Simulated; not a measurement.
# Stack of Hf2NF2 MXene under honeycomb BP, shifted by two thirds of the diagonal in a perpendicular field

What dipole does a perpendicular field induce in the stack of Hf2NF2 MXene under honeycomb BP, shifted by two thirds of the diagonal? A positive field points along +c.

Main program and level: unnamed code; plane-wave DFT, PBE-D4, built-in PAW.

This is a report of a sequence of runs, with most program output left out.

### 1. The structure

The cell holds 7 atoms: 2 F, 2 Hf, 1 N, 1 P and 1 B. Its edges and angles: a = 3.214 Å, b = 3.214 Å, c = 46.234 Å, α = 90.0°, β = 90.0°, γ = 120.0°. Regions: layer 1: Hf2NF2 MXene, 5 atoms (2 F, 2 Hf and 1 N); layer 2: honeycomb BP, 2 atoms (1 P and 1 B). Vacuum lies along c.

### 2. Relaxing the slab

The starting cell is a guess, so the in-plane lattice and the atoms are relaxed first, with the slab cut off from its images along the normal.

input.yaml

```yaml
crystal:
  lattice:
    - [3.21375, 0.0, 0.0]
    - [-1.606875, 2.7831891414, 0.0]
    - [0.0, 0.0, 46.2340795577]
  atoms:
    - { symbol: F, position: [0.3333333333, 0.6666666667, 0.4174409912] }
    - { symbol: Hf, position: [0.6666666667, 0.3333333333, 0.4406381655], spin: 1.0 }
    - { symbol: "N", position: [0.0, 0.0, 0.4680971263] }
    - { symbol: Hf, position: [0.3333333333, 0.6666666667, 0.4955560871], spin: 1.0 }
    - { symbol: F, position: [0.6666666667, 0.3333333333, 0.5187532614] }
    - { symbol: P, position: [0.3333333333, 0.6666666667, 0.5825590088] }
    - { symbol: B, position: [0.0, 0.0, 0.5825590088] }
  periodic: [true, true, false]
magnetization:
  spin_polarized: true
kpoints:
  mp_grid: { grid: [12, 12, 1] }
hamiltonian:
  xc: pbe
  dispersion: d4
scf:
  occupations: { method: fermi_dirac, width: 0.05 }
  convergence: { dr2_threshold: 1.0e-09 }
relax:
  f_tol: 0.004
  max_steps: 90
  cell: {}
output:
  write_potential: true
  write_density: true
  volumetric_format: npy
```

The run is started by

```sh
$ dft run input.yaml --threads 4 --pin off --max-ram 6144MiB --backend cpu --events-out ev --progress --plain --runs-dir out
```

It took 4.6 min on 4 threads of Arm Neoverse V2, shared host; peak memory 1.1 GiB; 18 min of CPU time.

The steps of the relaxation:

| step | energy less that of the first step (eV) | largest force component (eV/Å) | volume (Å³) |
| --- | --- | --- | --- |
| 1 | 0.0000 | 4.6249 | 413.54 |
| 2 | -0.7941 | 1.2609 | 416.03 |
| 3 | -0.8887 | 0.3082 | 414.98 |
| 4 | -0.8916 | 0.1193 | 415.32 |
| 5 | -0.8915 | 0.1376 | 416.81 |
| 6 | -0.8921 | 0.0123 | 416.70 |
| 7 | -0.8920 | 0.0069 | 416.85 |
| 8 | -0.8920 | 0.0022 | 416.97 |
| 9* | -0.8942 | 0.0022 | 416.97 |
| 10 | -0.8941 | 0.0011 | 417.10 |
| 11* | -0.8942 | 0.0011 | 417.10 |

Relaxation steps marked * repeat the geometry before them on a plane-wave basis chosen anew for their cell, so energy and pressure can jump there.

The run keeps the 6 symmetry operations that it works with, so distortions that break them were not tested.

```
cell as run  before  after  change
      a (Å)   3.214  3.228  +0.4 %
      b (Å)   3.214  3.228  +0.4 %
```

The atoms that moved most (Å, along periodic axes as changes of fractional coordinates times the final cell, across vacuum about the mean position):

```csv
atom,dx,dy,dz,length
F1,0.000,0.000,-0.225,0.225
Hf4,0.000,0.000,-0.169,0.169
B7,0.000,0.000,0.159,0.159
P6,0.000,0.000,0.158,0.158
F5,0.000,0.000,0.076,0.076
Hf2,0.000,0.000,0.056,0.056
N3,0.000,0.000,-0.055,0.055
```

The relaxed structure:

```cif
data_structure
_symmetry_space_group_name_H-M 'P 1'
_symmetry_Int_Tables_number 1
_cell_length_a 3.2275
_cell_length_b 3.2275
_cell_length_c 46.2341
_cell_angle_alpha 90.000
_cell_angle_beta 90.000
_cell_angle_gamma 120.000
_cell_volume 417.10
loop_
_atom_site_label
_atom_site_type_symbol
_atom_site_fract_x
_atom_site_fract_y
_atom_site_fract_z
_atom_site_occupancy
F1 F 0.33333 0.66667 0.41257 1
Hf2 Hf 0.66667 0.33333 0.44185 1
N3 N 0.00000 0.00000 0.46690 1
Hf4 Hf 0.33333 0.66667 0.49190 1
F5 F 0.66667 0.33333 0.52040 1
P6 P 0.33333 0.66667 0.58598 1
B7 B 0.00000 0.00000 0.58601 1
```

This step gave:

```yaml
energy_at_zero_smearing: -34362.0477 eV
```

The lattice constant a goes from 3.214 to 3.228 Å.

### 3. Single point, field 0

A sawtooth potential applies the field, turning back in the middle of the vacuum. With the dipole correction the typed value is the field outside the slab. The induced dipole is small, so the SCF threshold is tight.

The cell differs from the one that the last finished run ended in (c 46.234 → 26.019 Å).

input.yaml

```yaml
crystal:
  lattice:
    - [3.227535889, 0.0, 0.0]
    - [-1.6137679445, 2.7951280715, 0.0]
    - [0.0, 0.0, 26.0185035382]
  atoms:
    - { symbol: F, position: [0.3333333333, 0.6666666667, 0.3459076725] }
    - { symbol: Hf, position: [0.6666666667, 0.3333333333, 0.397933785] }
    - { symbol: "N", position: [0.0, 0.0, 0.4424397631] }
    - { symbol: Hf, position: [0.3333333333, 0.6666666667, 0.4868670934] }
    - { symbol: F, position: [0.6666666667, 0.3333333333, 0.5375066991] }
    - { symbol: P, position: [0.3333333333, 0.6666666667, 0.6540506268] }
    - { symbol: B, position: [0.0, 0.0, 0.6540923275] }
kpoints:
  mp_grid: { grid: [18, 18, 1] }
  band_path:
    path: [[0, 0, 0], [0.5, 0, 0], [0.33333333, 0.33333333, 0], [0, 0, 0]]
    npoints: 16
hamiltonian:
  xc: pbe
  dispersion: d4
scf:
  occupations: { method: fermi_dirac, width: 0.02585 }
  convergence: { dr2_threshold: 1.0e-10 }
efield:
  axis: 3
  dipole_correction: true
  ramp_position: 0.97
  ramp_width: 0.06
  amplitude: 0
output:
  dos: { projected: true, e_range: [-6, 5] }
  bader: true
  write_potential: true
  write_density: true
  volumetric_format: npy
  elf: true
```

The job ended after 34 s (4 threads; peak memory 0.82 GiB).

This step gave:

| Property | Result |
| --- | --- |
| energy at zero smearing | -34362.0575 eV |
| work function, upper face | 4.078 eV |
| work function, lower face | 3.194 eV |
| dipole along the normal | -0.04410 e·Å |
| step between the vacuum levels | 0.8846 eV |

Running mean over a fixed 2.7 Å (it still follows the layers) of the planar mean; the ramp of the sawtooth is left out. The electron's electrostatic potential energy less the Fermi level by z:

```csv
z (Å),electron's electrostatic potential energy less the Fermi level (eV)
3.5,3.19
4.0,3.19
4.5,3.19
5.0,3.19
5.5,3.19
6.0,3.19
6.5,3.17
7.0,3.02
7.5,1.99
8.0,0.0830
8.5,-2.21
9.0,-5.38
9.5,-8.45
10.0,-10.7
10.5,-11.7
11.0,-12.5
11.5,-13.0
12.0,-12.6
12.5,-11.8
13.0,-10.8
13.5,-8.50
14.0,-5.42
14.5,-2.33
15.0,-0.754
15.5,-1.89
16.0,-5.05
16.5,-6.91
17.0,-7.25
17.5,-6.88
18.0,-4.94
18.5,-0.709
19.0,2.69
19.5,3.76
20.0,4.01
20.5,4.06
21.0,4.07
21.5,4.08
22.0,4.08
22.5,4.08
```

The density of states has structure finer than the step of the table below, so its rows give means over 0.25 eV, whole bins alone (the curve runs from -6 to 1.99 eV). Peaks (eV: height): -4.790: 2.19, -2.170: 2.43, -1.670: 2.81, -0.320: 2.37, 0.340: 3.67, 1.610: 6.06, 1.940: 5.72.

Density of states against energy, zero at the Fermi level; means over each step:

| energy (eV) | density of states (states/eV a cell) |
| --- | --- |
| -5.75 | 0.931 |
| -5.50 | 0.677 |
| -5.25 | 0.772 |
| -5.00 | 1.32 |
| -4.75 | 1.58 |
| -4.50 | 1.27 |
| -4.25 | 1.25 |
| -4.00 | 1.00 |
| -3.75 | 1.04 |
| -3.50 | 0.949 |
| -3.25 | 0.947 |
| -3.00 | 1.67 |
| -2.75 | 1.38 |
| -2.50 | 1.52 |
| -2.25 | 1.84 |
| -2.00 | 1.64 |
| -1.75 | 1.81 |
| -1.50 | 1.30 |
| -1.25 | 0.692 |
| -1.00 | 0.447 |
| -0.75 | 0.861 |
| -0.50 | 1.39 |
| -0.25 | 1.50 |
| 0.00 | 1.48 |
| 0.25 | 2.34 |
| 0.50 | 2.23 |
| 0.75 | 1.83 |
| 1.00 | 1.79 |
| 1.25 | 2.16 |
| 1.50 | 3.46 |
| 1.75 | 3.79 |

Projected DOS per atom over height of the atomic layer and energy from the Fermi level. Layers: F Hf N Hf F BP from below.

Values in states/eV, 22 rows by 6 columns, each cell a mean:
```
0.11 1.42 0.32 1.41 0.11 0.35
0.10 1.10 0.26 1.07 0.09 0.20
0.06 0.65 0.15 0.55 0.04 0.18
0.04 0.54 0.11 0.47 0.04 0.28
0.05 0.63 0.10 0.59 0.05 0.39
0.04 0.58 0.06 0.55 0.04 0.12
0.03 0.67 0.04 0.65 0.03 0.01
0.03 0.42 0.03 0.41 0.03 0.01
0.01 0.21 0.02 0.20 0.01 0.02
0.03 0.39 0.04 0.38 0.04 0.13
0.05 0.53 0.05 0.52 0.05 0.22
0.04 0.42 0.03 0.41 0.04 0.42
0.03 0.37 0.02 0.37 0.04 0.32
0.03 0.32 0.01 0.32 0.03 0.42
0.00 0.04 0.00 0.04 0.01 0.45
0.00 0.00 0.00 0.00 0.01 0.48
0.00 0.00 0.00 0.00 0.01 0.51
0.00 0.00 0.00 0.00 0.01 0.66
0.00 0.00 0.00 0.00 0.02 0.70
0.00 0.00 0.00 0.00 0.01 0.52
0.00 0.00 0.01 0.00 0.00 0.33
0.14 0.21 1.11 0.21 0.15 0.33
```
Columns: height of the atomic layer (Å) from 9 to 17.0 (not evenly spaced); rows upwards: energy from the Fermi level (eV) from -5.96 to 1.96.

Electronic bands along the path, in eV, zero at the Fermi level:

```
  point  band 37  band 38  band 39  band 40  band 41  band 42  band 43  band 44
      Γ    -2.74    -2.74    -0.52    -0.52     0.06     0.28     0.99     2.31
halfway    -4.15    -3.91    -2.15     0.39     0.82     1.36     2.00     2.39
      M    -4.70    -3.14    -2.16     0.35     1.63     1.73     2.33     2.74
halfway    -6.03    -2.19    -1.83     0.26     1.11     1.38     2.10     3.11
      K    -6.12    -1.16    -0.21    -0.19    -0.05     0.00     2.30     3.17
halfway    -4.84    -3.84    -1.64    -0.82     1.87     1.99     2.12     2.22
      Γ    -2.74    -2.74    -0.52    -0.52     0.06     0.28     0.99     2.31
```

Valence density in the ca plane at fractional y = 0.667, with atoms of F and Hf and P within 0.2 Å of it. It is the smooth field of the valence electrons, not physical close to the nuclei.

Ten steps, logarithmic in the rise over the least value, from '0' (0 e/Å³) to '9' (28 e/Å³), each cell a mean:
```
00123222211111110000111110000000000000000000
00133222211111110000111110000000000000000000
11122111122211100000122210000000000000000000
43111111357631000001122221000000000000000000
76311112589852000001221221000000000000000000
76310112589962000001221121000000000000000000
54211111367641000001222221000000000000000000
11111111223211000000122210000000000000000000
```
Columns run along c (16.0 Å, from fractional 0.35 to 0.96 of the cell), rows up along a (3.2 Å). Atoms in or near the plane, at fractional coordinates: Hf at (0.49, 0.33), P at (0.65, 0.33).

ELF in the ca plane at fractional y = 0.667, with atoms of F and Hf and P within 0.2 Å of it. It is the smooth field of the valence electrons, not physical close to the nuclei.

Ten even steps from '0' (0.00) to '9' (0.83), each cell a mean:
```
00233246531114541003567754200000000000000000
00243246632124641002466653200000000000000000
42112234322212320015799986420000000000000000
97311232368741000048987898641000000000000000
79722332699983000169940289853100000000000000
78722432699983000169930189863100000000000000
98411332379851000048986799742000000000000000
53111234223311220026899987420000000000000000
```
Columns run along c (16.0 Å, from fractional 0.35 to 0.96 of the cell), rows up along a (3.2 Å). Atoms in or near the plane, at fractional coordinates: Hf at (0.49, 0.33), P at (0.65, 0.33).

Electrostatic potential energy in the ca plane at fractional y = 0.667, with atoms of F and Hf and P within 0.2 Å of it. With pseudopotentials it is smooth inside the atoms' cores, unlike the true potential.

Ten even steps from '0' (-41 eV) to '9' (8 eV), each cell a mean:
```
99999876567888888899999998889999999999999999
99999876567888888899999998889999999999999999
99999887678887667899999998778999999999999999
99985688888863114789999974236899999999999999
99930068888740101589999850003799999999999999
99930058898740101589999850002799999999999999
99974488888862113689999973115899999999999999
99999887778876557899999987678999999999999999
```
Columns run along c (16.0 Å, from fractional 0.29 to 0.90 of the cell; values clipped at the 3rd and 97th percentile), rows up along a (3.2 Å). Atoms in or near the plane, at fractional coordinates: F at (0.35, 0.33), Hf at (0.49, 0.33), P at (0.65, 0.33).

The work function of the upper face is 4.08 eV.

### 4. Atoms held, field 0.1 V/Å

input.yaml: that of step 3 with these lines changed.

```diff
@@ -29,6 +29,4 @@
   ramp_width: 0.06
-  amplitude: 0
+  amplitude: 0.1
 output:
-  dos: { projected: true, e_range: [-6, 5] }
-  bader: true
   write_potential: true
@@ -36,2 +34 @@
   volumetric_format: npy
-  elf: true
```

Run time: 21 s. Hardware: 4 threads; peak memory 0.8 GiB.

The dipole is 0.00298 e·Å, 0.0471 e·Å from its value without field.

### 5. Single point, field -0.1 V/Å

input.yaml: that of step 4 with these lines changed.

```diff
@@ -29,3 +29,3 @@
   ramp_width: 0.06
-  amplitude: 0.1
+  amplitude: -0.1
 output:
```

Elapsed: 20 s, on 4 threads; peak memory 0.84 GiB; 80 s of CPU time.

The dipole is -0.0912 e·Å, -0.0471 e·Å from its value without field.

### 6. Single point, field 0.5 V/Å

input.yaml: that of step 5 with these lines changed.

```diff
@@ -29,3 +29,3 @@
   ramp_width: 0.06
-  amplitude: -0.1
+  amplitude: 0.5
 output:
```

Wall time 22 s (4 threads); peak memory 0.83 GiB; 85 s of CPU time.

The dipole is 0.189 e·Å, 0.233 e·Å from its value without field.

### 7. Single point, field -0.3 V/Å

input.yaml: that of step 6 with these lines changed.

```diff
@@ -29,4 +29,6 @@
   ramp_width: 0.06
-  amplitude: 0.5
+  amplitude: -0.3
 output:
+  dos: { projected: true, e_range: [-6, 5] }
+  bader: true
   write_potential: true
@@ -34 +36,2 @@
   volumetric_format: npy
+  elf: true
```

Elapsed: 35 s, on 4 threads; peak memory 0.87 GiB.

The dipole is -0.186 e·Å, -0.142 e·Å from its value without field.

### 8. Response, atoms held

This step: plane-wave DFT, PBE-D4, built-in PAW; response to a field along the normal, atoms held.

The dipoles give the slope, and the difference of two potentials shows where the field is screened.

Numbers from this step:

```yaml
equivalent_conductor_thickness_p_eps_0ae: 9.448 Å
distance_between_the_outer_atoms: 8.019 Å
```

Table of dipole of the cell by applied field:

```
applied field (V/Å)  dipole of the cell (e·Å)
             -0.300                    -0.186
             -0.100                   -0.0912
              0.000                   -0.0441
              0.100                   0.00298
              0.500                     0.189
```

Local field over the applied field, running mean. From the potentials at -0.1 and 0.1 V/Å; running mean over 2.5 Å. Table of local field over applied field by z:

```csv
z (Å),local field over applied field
4.5,1.000
5.0,1.000
5.5,0.999
6.0,0.996
6.5,0.985
7.0,0.951
7.5,0.871
8.0,0.753
8.5,0.610
9.0,0.455
9.5,0.301
10.0,0.183
10.5,0.0981
11.0,0.0411
11.5,0.00667
12.0,-0.00444
12.5,-0.00510
13.0,-1.1e-4
13.5,0.00480
14.0,0.00578
14.5,0.00352
15.0,-5.3e-4
15.5,0.00419
16.0,0.0105
16.5,0.0191
17.0,0.0839
17.5,0.216
18.0,0.381
18.5,0.562
19.0,0.749
19.5,0.886
20.0,0.956
20.5,0.985
21.0,0.995
21.5,0.999
```

The induced electron density oscillates, so the rows of the table below give means over windows of 1 Å about each position, cut where the curve ends. Its maxima inside the range that stand out by 2 % of the span (Å: e/Å³ per V/Å): 8.4: 0.00314, 9.1: 0.00208, 10.3: 0.00156, 15.5: 2.1e-4, 17.1: 0.00113. Its minima: 8.8: 0.00144, 9.5: 7.9e-4, 12.0: -2.9e-4, 16.5: -9.7e-4, 18.1: -0.00413.

Electrons, planar mean, per unit field. Induced electron density against z; means over each step:

z (Å), induced electron density (e/Å³ per V/Å) and a bar from the least value:
```
        5    0.00000 ###################
        6    0.00002 ###################
        7    0.00025 ####################
        8    0.00198 ##############################
        9    0.00181 #############################
       10    0.00118 ##########################
       11    0.00038 #####################
       12   -0.00011 ###################
       13   -0.00002 ###################
       14   -0.00003 ###################
       15    0.00010 ####################
       16   -0.00023 ##################
       17    0.00002 ###################
       18   -0.00346 
       19   -0.00164 ##########
       20   -0.00024 ##################
       21   -0.00002 ###################
```

By hand: between -0.1 and 0.1 V/Å the dipole changes by 0.09421 e·Å, a slope of 0.4710 e·Å²/V. A perfect conductor of thickness t has p = ε₀AEt, so t = 180.95 × 0.4710 / 9.021 = 9.45 Å (e/ε₀ = 180.95 V·Å, A in Å²).

The induced dipole is that of a conductor 9.45 Å thick.

### 9. Relaxing in the field, field 0.1 V/Å

This step: plane-wave DFT, PBE-D4, built-in PAW.

Now the atoms may follow the field. A weak field makes forces of meV/Å to tens of meV/Å, so the force tolerance is set well below the usual one.

input.yaml: that of step 7 with these lines changed.

```diff
@@ -14,6 +14,3 @@
 kpoints:
-  mp_grid: { grid: [18, 18, 1] }
-  band_path:
-    path: [[0, 0, 0], [0.5, 0, 0], [0.33333333, 0.33333333, 0], [0, 0, 0]]
-    npoints: 16
+  mp_grid: { grid: [12, 12, 1] }
 hamiltonian:
@@ -29,6 +26,7 @@
   ramp_width: 0.06
-  amplitude: -0.3
+  amplitude: 0.1
+relax:
+  f_tol: 0.001
+  max_steps: 60
 output:
-  dos: { projected: true, e_range: [-6, 5] }
-  bader: true
   write_potential: true
@@ -36,2 +34 @@
   volumetric_format: npy
-  elf: true
```

Run time: 22 s. Hardware: 4 threads; peak memory 0.66 GiB; 85 s of CPU time.

No atom moved by 0.005 Å in the relaxation.

Numbers from this step:

```
energy at zero smearing : -34362.0457 eV
dipole along the normal : 0.005397 e·Å
```

The relaxation took 5 steps and lowered the energy by 1.2e-4 eV; the largest force on the free atoms ends at 1.7e-4 eV/Å.

The dipole is 0.00540 e·Å, 0.0495 e·Å from its value without field.

### 10. Relaxing in the field, field -0.1 V/Å

The opposite sign, again from the field-free geometry; the difference of the two cancels what relaxes without a field.

input.yaml: that of step 9 with these lines changed.

```diff
@@ -26,3 +26,3 @@
   ramp_width: 0.06
-  amplitude: 0.1
+  amplitude: -0.1
 relax:
```

Wall time 22 s (4 threads); peak memory 0.63 GiB; 84 s of CPU time.

Hardly anything moved in the relaxation; the energy changed by under 0.2 meV an atom.

This step gave:

| Item | Value |
| --- | --- |
| energy at zero smearing | -34362.0537 eV |
| dipole along the normal | -0.08753 e·Å |

The relaxation took 5 steps and lowered the energy by 6.9e-5 eV; the largest force on the free atoms ends at 1.5e-4 eV/Å.

The dipole is -0.0875 e·Å, -0.0434 e·Å from its value without field.

[end of part 1 of 2]

[Logs are printed without paths, hosts, clocks, repeated set-up lines and the standing remarks that a program may print on its own settings, such as how far it seeks lower states.]

[Hosts, paths, dates, database ids (printed as entryN), source tags and the programs' standing remarks are cut or masked in the printed files.]

[Maps of the electrostatic potential energy from the program leave out the sawtooth potential of an applied field or a dipole correction, so their vacuum need not be flat; planar profiles and work functions include it.]

[The density of states shown here was stored with 400 of the rows of the run's finer table, so its peaks can read low, often by over a quarter, or be missed, and its means over a window can be off by a tenth or more.]
